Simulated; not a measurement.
# Charge trapping in glassy 85SiO2-15Na2O (mol %) (141 atoms), part 2 of 4

Does an extra electron or hole in glassy 85SiO2-15Na2O (mol %) (141 atoms) stay spread out, or do the atoms trap it?

Kohn-Sham DFT, RPBE, PAW (set soft_2), plane waves.

The cell: 40 Si, 14 Na and 87 O. The quench rate of 100 K/ps is many orders above laboratory rates. The starting topology of bonds comes from the classical model. The Brillouin zone is sampled at Γ only, in a cell whose shortest periodic width is 12 Å.

So far. Step 2 (Single point at the start): The r.m.s. force at the start is 1.5 eV/Å. Step 3 (Relaxation): The relaxation converged after 18 steps, 14.2 eV below its start, with a largest force component of 0.042 eV/Å.

### Step 4. Single point at the relaxed geometry

One more single point at the end of the walk gives the fuller output and checks the residual forces.

Contents of input.yaml:

```yaml
crystal:
  lattice:
    - [12.48396, 0.0, 0.0]
    - [0.0, 12.48396, 0.0]
    - [0.0, 0.0, 12.48396]
  atoms:
    - { symbol: Si, position: [0.97217, 0.46799, 0.03889] }
    - { symbol: Si, position: [0.2386, 0.35738, 0.78841] }
    - { symbol: Si, position: [0.32279, 0.30573, 0.07154] }
    - { symbol: Si, position: [0.89349, 0.48955, 0.65128] }
    - { symbol: Si, position: [0.04179, 0.67004, 0.58624] }
    - { symbol: Si, position: [0.96183, 0.76906, 0.14108] }
    [... 129 atom lines left out ...]
    - { symbol: O, position: [0.36896, 0.19134, 0.37616] }
    - { symbol: O, position: [0.99476, 0.34536, 0.00291] }
    - { symbol: O, position: [0.15836, 0.16332, 0.34025] }
    - { symbol: O, position: [0.34006, 0.877, 0.60532] }
    - { symbol: O, position: [0.7999, 0.2283, 0.6671] }
    - { symbol: O, position: [0.89703, 0.47765, 0.14677] }
kpoints:
  mp_grid: { grid: [1, 1, 1] }
hamiltonian:
  xc: rpbe
scf:
  occupations: { method: fixed }
output:
  forces: true
  stress: true
  populations: true
  dos:
    method: { smearing: { sigma: 0.15 } }
    de: 0.1
    projected: { site_lists: { Na: [Na], O: [O], Si: [Si] } }
  eigenvalues: true
  write_density: true
  write_potential: true
  volumetric_format: npy
```

On the command line:

```
$ dft run input.yaml --threads 4 --pin off --max-ram 15872MiB --backend cpu --events-out ev --progress --plain --runs-dir out
```

Numbers of over 12 decimals in the logs are rounded to 6 here.

The log of the run:

```text
[...]
Crystal: 141 atoms, lattice volume = 1945.616 Å³
Basis set: ecut = 420 eV, 38089 PW (Γ), exchange–correlation on 180×180×180 points (8 copies of the dense FFT grid, shifted against one another)
Bands: 545, of which v1, the nominal top of the filled ones, is band 404 counted from 1 (403 counted from 0)
Symmetry: 1 space group operations
[...]
k-points: 1
[...]
SCF iter   1: F=—  HF=-96070.648280 eV  |F-HF|=—  |Δ(HF+E_count)|=         —  Δρ=3.90e-3  dr2=3.72e-1  ethr=1.77e-3  ⟨swp⟩=4.0  Hψ=2101  notcnv=0  defer=136
[...]
SCF iter   9: F=-96070.580301 eV  HF=-96070.580301 eV  |F-HF|=2.62e-8  |Δ(HF+E_count)|=   2.95e-7  Δρ=2.22e-6  dr2=8.65e-8  ethr=1.24e-11  ⟨swp⟩=21.0  Hψ=4976  notcnv=0
SCF 1 converged in 9 iterations: F = -96070.580301 eV  dr2 = 8.65e-8
[...]
WARN: The input density's exchange-correlation potential varies sharply where the density is thin. Do not read a vacuum level from v_tot or v_xc, or from such a field of the output density. On a cell that repeats whose density bears no net charge and no dipole along the vacuum's axis use v_es (v_loc + v_h of the components); [...]
SCF converged after 9 iterations
Free energy (F): -96070.580301 eV
[...]
Internal energy: -96070.580301 eV  (E = F + TS)
E sigma→0 (E₀):  -96070.580301 eV
Fermi energy:    4.104848 eV
[...]
--- Forces (eV/Å), atoms counted from 1 ---
  atom   1  Si    -0.00367238    -0.00787932     0.00651234
  atom   2  Si    -0.00839505     0.00590204    -0.02595318
  atom   3  Si    -0.00077365     0.01337652     0.00653085
  atom   4  Si    -0.00740803     0.00222194    -0.01088983
  atom   5  Si     0.00724919    -0.00724432     0.00098307
  atom   6  Si    -0.00372800    -0.01217361     0.01660344
  atom   7  Si    -0.01322231     0.00647287    -0.00321300
  atom   8  Si    -0.00786744     0.01986037     0.01553921
  atom   9  Si    -0.00018291     0.01355429     0.02313536
  atom  10  Si     0.01581153     0.00948013     0.00042807
  atom  11  Si     0.00636957    -0.00690093     0.01751717
  atom  12  Si     0.00133347     0.02464126    -0.00359106
  atom  13  Si     0.01107956    -0.01104634    -0.00906259
  atom  14  Si     0.00677972     0.00830771    -0.00974937
[...]
atom 140  O     -0.01100298     0.00105339     0.01012655
  atom 141  O     -0.00456431    -0.01009504    -0.01243859
  max |Σ_I F_I| component: 2.16e-4 eV/Å
--- Stress (GPa, compression-positive) ---
        0.979125       0.499000      -0.121705
        0.499001       1.495679       0.035917
       -0.121705       0.035917       3.277724
  P = ⅓ Tr σ = 1.9175 GPa (19.175 kbar)
--- Band table (eV) ---
[...]
--- Löwdin populations: 141 sites ---
  site symbol       q [e]
     0     Si      2.2067
     1     Si      2.2040
     2     Si      2.2188
[...]
140      O      6.7912
  spilling = 0.011496 (of n_electrons = 808.000000)
```

The job ended after 37 s (4 threads of Intel Xeon Platinum 8259CL at 2.50GHz (Skylake/Cascade Lake), shared host; peak memory 3 GiB; 2.3 min of CPU time).

The program notes that the exchange-correlation potential is rough where the density is thin.

Numbers from this run:

- free energy: -96070.5803 eV
- free energy per atom: -681.3516 eV/atom
- SCF cycles: 9
- pressure: 1.918 GPa
- r.m.s. force component: 0.00932 eV/Å
- longest force: 0.0439 eV/Å
- Fermi energy: 4.105 eV
- gap (highest filled to lowest empty level): 3.056 eV
- spilling of the projection: 0.0115

Löwdin charges by element (they lack the spilled electrons, 0.066 e an atom on average):

```
element  coordination  atoms  mean charge (e)  spread  least    most
     Na           all     14            0.816  0.0126  0.796   0.841
      O           all     87           -0.828   0.064  -1.01  -0.761
     Si           all     40             1.75  0.0575   1.59    1.80
```

Density of states as counts of states in windows of 1 eV (from the Fermi level), total and the larger projections:

```
from (eV)  to (eV)  total   O p  Si p   O s
      -18      -17   10.7   0.2   1.2   8.3
      -17      -16   15.9   0.4   2.0  12.5
      -16      -15    2.0   0.0   0.3   1.6
      -15      -12    0.0   0.0   0.0   0.0
      -12      -11    5.1   3.4   0.2   0.2
      -11      -10   17.6  11.7   0.9   0.7
      -10       -9   19.2  13.2   1.7   0.9
       -9       -8   27.5  19.8   3.8   0.9
       -8       -7   51.3  39.2   9.7   0.6
       -7       -6   24.0  18.7   4.2   0.5
       -6       -5   51.0  42.2   5.0   2.3
       -5       -4   91.7  81.2   5.2   2.6
       -4       -3  103.0  95.3   3.3   1.8
       -3       -2   69.7  66.0   1.4   0.8
       -2       -1   37.4  35.0   1.0   0.3
       -1        0   23.7  22.4   0.7   0.1
        0        1    0.9   0.8   0.0   0.0
        1        2    0.0   0.0   0.0   0.0
        2        3    0.9   0.0   0.0   0.2
        3        4    1.3   0.0   0.1   0.3
        4        5   13.2   1.2   1.9   2.3
```

With fixed occupations the program's Fermi level is the highest filled level; weight inside the gap is the broadening of levels at its edges.

Between -26 and -18 eV lie 229 more states.

The levels nearest the highest filled one (over half full), pooled over k-points and spins:

```
level less the highest filled one (eV)  occupation
                                -0.532           2
                                -0.473           2
                                -0.451           2
                                -0.316           2
                                -0.114           2
                                     0           2
                                  3.06           0
                                  4.20           0
                                  4.36           0
                                  4.49           0
                                  4.50           0
                                  4.66           0
```

Electrostatic potential energy in the bc plane at fractional x = 0.239, with atoms of Si and Na and O within 0.2 Å of it. With pseudopotentials it is smooth inside the atoms' cores, unlike the true potential.

Ten even steps from '0' (-45 eV) to '9' (9 eV), each cell a mean:
```
87300478999999999998568999999999998
98634689999999999985324799999999999
98436899999888998872001589999999999
95102899998534663464103799999877899
98435899985000264588767899998500489
99999999986100379999999999998510489
99999999998655799999999999999877899
99999999999987899999999999999999999
99999999999888899999998889999999999
99999999998644689999998888999999999
99999995236300268999999999999989999
76788762015521479999999999999888999
53563124568877899999999999999888999
98750003799998999999999999999999999
99873125899988889999999999999999999
99988788999874247999999999999999999
99999999999861017999999999999999999
99999999999986568985479999999999999
99999999999999899950039999999966899
99999999999999998863479999999832588
99999999999975477412689999999976778
99999999988840036200489999999998888
78888866888874477644579999999999986
57644534798899999886237999999999974
```
Columns run along b (12.5 Å; values clipped at the 3rd and 97th percentile), rows up along c (12.5 Å). Atoms in or near the plane, at fractional coordinates: Si at (0.36, 0.79), Si at (0.15, 0.43), Si at (0.60, 0.88), Na at (0.41, 0.31), Na at (0.88, 0.79), O at (0.24, 0.52), O at (0.39, 0.10), O at (0.08, 0.84), O at (0.57, 0.22).

Valence density in the bc plane at fractional x = 0.239, with atoms of Si and Na and O within 0.2 Å of it. It is the smooth field of the valence electrons, not physical close to the nuclei.

Ten steps, logarithmic in the rise over the least value, from '0' (0 e/Å³) to '9' (14 e/Å³), each cell a mean:
```
33212344210000000124553200000000123
12333221100000001122332100000000001
14565310011111123332111210000000000
25786310012222346643212211000144200
24665311112211345542111110001599620
01222100112212223211000000001599620
00000000011234321000000000000133200
00000000001244320000000000000000000
00000000001234320000000110000000000
00000012332222211000001210000011000
22110136764312222100001110000111001
45432246875322332100001110000122112
56542235553211221000000100000111013
34332112211000000000000000000000001
01122222100001210000000000000000000
00012222100026862000000000000000000
00001111000048984112211000000000000
00000000000014642246652100000111100
00000000000000001357863100001345421
00000000000012211246652100002466531
10000000001246643223321000001345421
21000122111368864212221000000112222
43212354321246643234543100000001245
54223566421122211135664200000001246
```
Columns run along b (12.5 Å), rows up along c (12.5 Å). Atoms in or near the plane, at fractional coordinates: Si at (0.36, 0.79), Si at (0.15, 0.43), Si at (0.60, 0.88), Na at (0.41, 0.31), Na at (0.88, 0.79), O at (0.24, 0.52), O at (0.39, 0.10), O at (0.08, 0.84), O at (0.57, 0.22).

Between filled and empty levels lie 3.06 eV (at Γ alone); a semilocal functional tends to put such gaps too low. In a disordered cell it changes from sample to sample, and tail or defect levels can set it. Mean Löwdin charges: Na +0.82, O -0.83, Si +1.75 e (they miss 1.1 % of the electrons, so they add up to more than the cell's charge).

### Step 5. An extra electron, atoms held

The electron count changes by one with the atoms held: a vertical process, on a uniform background, with spin and a narrow Fermi–Dirac smearing. Its energy against the neutral cell hangs on the program's zero of potential.

Contents of input.yaml:

```yaml
crystal:
  lattice:
    - [12.48396, 0.0, 0.0]
    - [0.0, 12.48396, 0.0]
    - [0.0, 0.0, 12.48396]
  atoms:
    [... the 141 atom lines of step 4 ...]
total_charge: -1
kpoints:
  mp_grid: { grid: [1, 1, 1] }
hamiltonian:
  xc: rpbe
scf:
  occupations: { method: fermi_dirac, width: 0.01 }
  lower_state_search: "off"
output:
  forces: true
  stress: true
  populations: true
  dos:
    method: { smearing: { sigma: 0.1 } }
    de: 0.1
    projected: { site_lists: { Na: [Na], O: [O], Si: [Si] } }
  eigenvalues: true
  write_density: true
  write_potential: true
  volumetric_format: npy
magnetization:
  spin_polarized: true
  initial_magnetization: 1
```

The log of the run:

```text
[...]
Crystal: 141 atoms, lattice volume = 1945.616 Å³
Basis set: ecut = 420 eV, 38089 PW (Γ), exchange–correlation on 180×180×180 points (8 copies of the dense FFT grid, shifted against one another)
Bands: 546, of which v1, the nominal top of the filled ones, is band 405 counted from 1 (404 counted from 0)
Symmetry: 1 space group operations
[...]
k-points: 1
[...]
Starting moments: Σ|m| = 1 μB on 141 of 141 sites
[...]
SCF iter   1: F=—  HF=-96131.716829 eV  |F-HF|=—  |Δ(HF+E_count)|=         —  Δρ=5.41e-2 (↑5.35e-2 ↓5.41e-2)  dr2=2.27e2  dr2_m=8.78e-3  M=1.000 μB ∫|m|=1.005 μB  β_m=1.00  ethr=3.10e-3  ⟨swp⟩=7.0  Hψ=4700  notcnv=0  defer=62
[...]
spin=Collinear: Resta preconditioning applied to the charge; magnetization (m = ρ↑ − ρ↓) channel mixes plain (no charge-response kernel on spin).
SCF iter   2: F=—  HF=-96080.477691 eV  |F-HF|=—  |Δ(HF+E_count)|=         —  Δρ=2.81e-2 (↑2.80e-2 ↓2.81e-2)  dr2=6.65e1  dr2_m=6.36e-4  M=0.997 μB ∫|m|=1.036 μB  β_m=0.30  ethr=3.10e-3  ⟨swp⟩=2.0  Hψ=2048  notcnv=0  defer=272
[...]
SCF iter  13: F=—  HF=-96063.423861 eV  |F-HF|=—  |Δ(HF+E_count)|=   3.58e-4  Δρ=5.20e-5 (↑5.00e-5 ↓5.20e-5)  dr2=5.08e-6  dr2_m=4.52e-5  M=0.013 μB ∫|m|=0.032 μB  β_m=0.30  ethr=4.06e-9  ⟨swp⟩=3.5  Hψ=1670  notcnv=0  defer=270
[...]
spin-set hold released at iteration 13 (site moments contracting): the magnetisation degrees of freedom join the quasi-Newton model from the next iteration; the mixer history was flushed
SCF iter  14: F=—  HF=-96063.423890 eV  |F-HF|=—  |Δ(HF+E_count)|=   2.93e-5  Δρ=3.55e-5 (↑3.39e-5 ↓3.55e-5)  dr2=2.99e-6  dr2_m=2.09e-5  M=0.018 μB ∫|m|=0.032 μB  β_m=0.62  ethr=6.28e-10  ⟨swp⟩=3.0  Hψ=1632  notcnv=0  defer=270
[...]
SCF iter  19: F=-96063.423961 eV  HF=-96063.423961 eV  |F-HF|=4.37e-10  |Δ(HF+E_count)|=   1.10e-8  Δρ=2.07e-7 (↑2.07e-7 ↓1.68e-7)  dr2=1.59e-9  dr2_m=2.75e-10  M=0.000 μB ∫|m|=0.000 μB  ethr=1.00e-12  ⟨swp⟩=5.0  Hψ=5130  notcnv=0
WARN: the starting moments were not kept: the SCF closed with an absolute magnetisation of 5.0e-5 μB, where they sum to 1 μB in size (141 sites). That is at most 0.1 of that sum. Measured as dr2_m measures the in/out step, that magnetisation stands 1.7e-11 eV from none, [...]
SCF 1 converged in 19 iterations: F = -96063.423961 eV  dr2 = 1.59e-9
[...]
SCF converged after 19 iterations
Magnetization: 0.0000 μB (404.5000 up, 404.5000 down)
Absolute magnetization: 0.0001 μB (∫|ρ↑−ρ↓|, with the PAW one-centre terms)
[...]
Per-site moments (μB) at R_I (Å): [(3.6029511872775945e-8, 0.668322), (7.778957796619889e-8, 0.665357), (7.444194661369033e-8, 0.668102), (-2.2558492356839387e-8, 0.662281), (-4.383566116351737e-8, 0.657889), [...]
Free energy (F): -96063.423961 eV
[...]
Internal energy: -96063.410098 eV  (E = F + TS)
E sigma→0 (E₀):  -96063.417029 eV
Entropy (-TS):   -0.013863 eV (-0.098 meV/atom)
Fermi energy:    7.171259 eV
[...]
--- Forces (eV/Å), atoms counted from 1 ---
  atom   1  Si     0.03497643    -0.00103974     0.01522714
  atom   2  Si     0.14628229    -0.01135956     0.02332692
  atom   3  Si     0.02484635     0.02842796    -0.06058609
  atom   4  Si    -0.04999255    -0.00583270     0.00748232
  atom   5  Si     0.06113637    -0.00114033     0.01158115
  atom   6  Si     0.01462713     0.02121246    -0.01459061
  atom   7  Si     0.07040879     0.01037976     0.02104624
  atom   8  Si     0.01941863     0.00975434    -0.00798381
  atom   9  Si    -0.13608171    -0.01778571     0.01591395
  atom  10  Si    -0.02810413    -0.03265307     0.03070840
  atom  11  Si    -0.01241223     0.01383792    -0.00434718
  atom  12  Si    -0.01529163     0.00809184     0.01821520
  atom  13  Si     0.10043626    -0.03214550    -0.01485390
  atom  14  Si    -0.06990187     0.02994116    -0.00470038
[...]
atom 140  O      0.02743123    -0.00759351    -0.00905735
  atom 141  O     -0.01243785    -0.03073863    -0.01276335
  max |Σ_I F_I| component: 1.10e-4 eV/Å
--- Stress (GPa, compression-positive) ---
        1.268285       0.485481      -0.095334
        0.485482       1.790462       0.027334
       -0.095335       0.027333       3.511408
  P = ⅓ Tr σ = 2.1901 GPa (21.901 kbar)
--- Band table (eV) ---
[...]
--- Löwdin populations: 141 sites ---
  site symbol       q [e]    m [muB]
     0     Si      2.2149     0.0000
     1     Si      2.2178     0.0000
     2     Si      2.2315     0.0000
[...]
140      O      6.7929     0.0000
  spilling = 0.011541 (of n_electrons = 809.000000)
```

Elapsed: 1.9 min, on 4 threads; peak memory 5.2 GiB.

The program notes that starting moments were not kept.

An extra electron, atoms held: the energy stands 7.16 eV above that of the reference. An odd electron should give 1 μB; this run ended with the carrier shared between both spins.

The levels nearest the highest filled one (over half full), pooled over k-points and spins:

```
level less the highest filled one (eV)  occupation
                                 -3.16           1
                                 -3.16           1
                                     0         0.5
                                     0         0.5
                                  1.19           0
                                  1.19           0
                                  1.30           0
                                  1.30           0
```

### Step 6. An extra electron, atoms relaxed

The atoms now respond to the charge; the energy gained comes from screening by the atoms, from trapping if the charge localises, and from any strain left in the reference.

input.yaml, the sections that differ from step 5:

```yaml
output:
  forces: true
relax:
  f_tol: 0.05
  max_steps: 90
# crystal, total_charge, kpoints, hamiltonian, scf, magnetization: as in step 5
```

The log of the run:

```text
[...]
Crystal: 141 atoms, lattice volume = 1945.616 Å³
Basis set: ecut = 420 eV, 38089 PW (Γ), exchange–correlation on 180×180×180 points (8 copies of the dense FFT grid, shifted against one another)
Bands: 546, of which v1, the nominal top of the filled ones, is band 405 counted from 1 (404 counted from 0)
Symmetry: 1 space group operations
[...]
k-points: 1
[...]
Starting moments: Σ|m| = 1 μB on 141 of 141 sites
[...]
SCF iter   1: F=—  HF=-96131.716829 eV  |F-HF|=—  |Δ(HF+E_count)|=         —  Δρ=5.41e-2 (↑5.35e-2 ↓5.41e-2)  dr2=2.27e2  dr2_m=8.78e-3  M=1.000 μB ∫|m|=1.005 μB  β_m=1.00  ethr=3.10e-3  ⟨swp⟩=7.0  Hψ=4700  notcnv=0  defer=62
[...]
SCF iter   2: F=—  HF=-96080.477688 eV  |F-HF|=—  |Δ(HF+E_count)|=         —  Δρ=2.81e-2 (↑2.80e-2 ↓2.81e-2)  dr2=6.65e1  dr2_m=6.36e-4  M=0.997 μB ∫|m|=1.036 μB  β_m=0.30  ethr=3.10e-3  ⟨swp⟩=2.0  Hψ=2048  notcnv=0  defer=272
[...]
SCF iter  13: F=—  HF=-96063.423861 eV  |F-HF|=—  |Δ(HF+E_count)|=   1.37e-4  Δρ=5.18e-5 (↑4.98e-5 ↓5.18e-5)  dr2=4.62e-6  dr2_m=4.51e-5  M=0.013 μB ∫|m|=0.032 μB  β_m=0.30  ethr=4.06e-9  ⟨swp⟩=4.0  Hψ=2690  notcnv=0
[...]
SCF iter  16: F=-96063.423961 eV  HF=-96063.423961 eV  |F-HF|=5.65e-8  |Δ(HF+E_count)|=   7.17e-6  Δρ=3.26e-6 (↑3.26e-6 ↓2.30e-6)  dr2=1.63e-7  dr2_m=1.01e-7  M=0.003 μB ∫|m|=0.003 μB  ethr=5.11e-11  ⟨swp⟩=1.0  Hψ=3270  notcnv=0
[...]
SCF 1 converged in 16 iterations: F = -96063.423961 eV  dr2 = 1.63e-7
[...]
relax step   1: F+E_penalty+E_count = -96063.42396065 eV  Δ(F+E_penalty+E_count) = +0.000e0 eV  max|allowed force component| = 1.463e-1 eV/Å  Δτ_max = 0.0000 Å  (16 SCF iters, dr2 threshold 6.25e-5 eV, accepted)
[...]
relax step   2: F+E_penalty+E_count = -96063.43241056 eV  Δ(F+E_penalty+E_count) = -8.450e-3 eV  max|allowed force component| = 9.537e-2 eV/Å  Δτ_max = 0.0169 Å  (7 SCF iters, accepted)
[...]
relax step   3: F+E_penalty+E_count = -96063.43784851 eV  Δ(F+E_penalty+E_count) = -5.438e-3 eV  max|allowed force component| = 2.873e-2 eV/Å  Δτ_max = 0.0293 Å  (8 SCF iters, accepted)
SCF converged after 8 iterations
Magnetization: 0.0000 μB (404.5000 up, 404.5000 down)
Absolute magnetization: 0.0000 μB (∫|ρ↑−ρ↓|, with the PAW one-centre terms)
[...]
Per-site moments (μB) at R_I (Å): [(9.927764199570689e-9, 0.668615), (3.115186779853601e-8, 0.666200), (2.7383561821618893e-8, 0.668987), (6.0612911600589594e-9, 0.661973), (5.703422293521028e-9, 0.657717), [...]
Free energy (F): -96063.437849 eV
[...]
Internal energy: -96063.423986 eV  (E = F + TS)
E sigma→0 (E₀):  -96063.430917 eV
Entropy (-TS):   -0.013863 eV (-0.098 meV/atom)
Fermi energy:    7.147477 eV
[...]
Σ components = -96063.437849   (vs F -96063.437849, Δ=0.00e0)
--- Forces (eV/Å), atoms counted from 1 ---
  atom   1  Si     0.00221591     0.00306129     0.00697875
  atom   2  Si     0.00970994    -0.01209427     0.00154138
  atom   3  Si    -0.00324962     0.00271731    -0.00777515
  atom   4  Si     0.01610448    -0.00180997    -0.00918903
[...]
atom 141  O     -0.00144904    -0.00104063     0.00205068
  max |Σ_I F_I| component: 9.75e-5 eV/Å
--- Relaxed structure (3 steps of the walk, 3 accepted, 0 SCFs on fresh bases) ---
  F+E_penalty+E_count = -96063.43784851 eV   max|allowed force component| = 2.873e-2 eV/Å
  atoms:
    - { symbol: Si, position: [0.972049, 0.467704, 0.038524] }
    - { symbol: Si, position: [0.238836, 0.357908, 0.788185] }
    - { symbol: Si, position: [0.322621, 0.305861, 0.071445] }
    - { symbol: Si, position: [0.893078, 0.489366, 0.651115] }
[...]
- { symbol: O, position: [0.896832, 0.477160, 0.146457] }
```

The job ended after 2.4 min (4 threads; peak memory 5.1 GiB).

The relaxation converged after 3 steps, 0.0139 eV below its start, with a largest force component of 0.029 eV/Å.

An extra electron, atoms relaxed: the energy stands 7.14 eV above that of the reference. An odd electron should give 1 μB; this run ended with the carrier shared between both spins.

[end of part 2 of 4]

[Logs are printed without paths, hosts, clocks, repeated set-up lines and the standing remarks that a program may print on its own settings, such as how far it seeks lower states.]

[Hosts, paths, dates, database ids (printed as entryN), source tags and the programs' standing remarks are cut or masked in the printed files.]
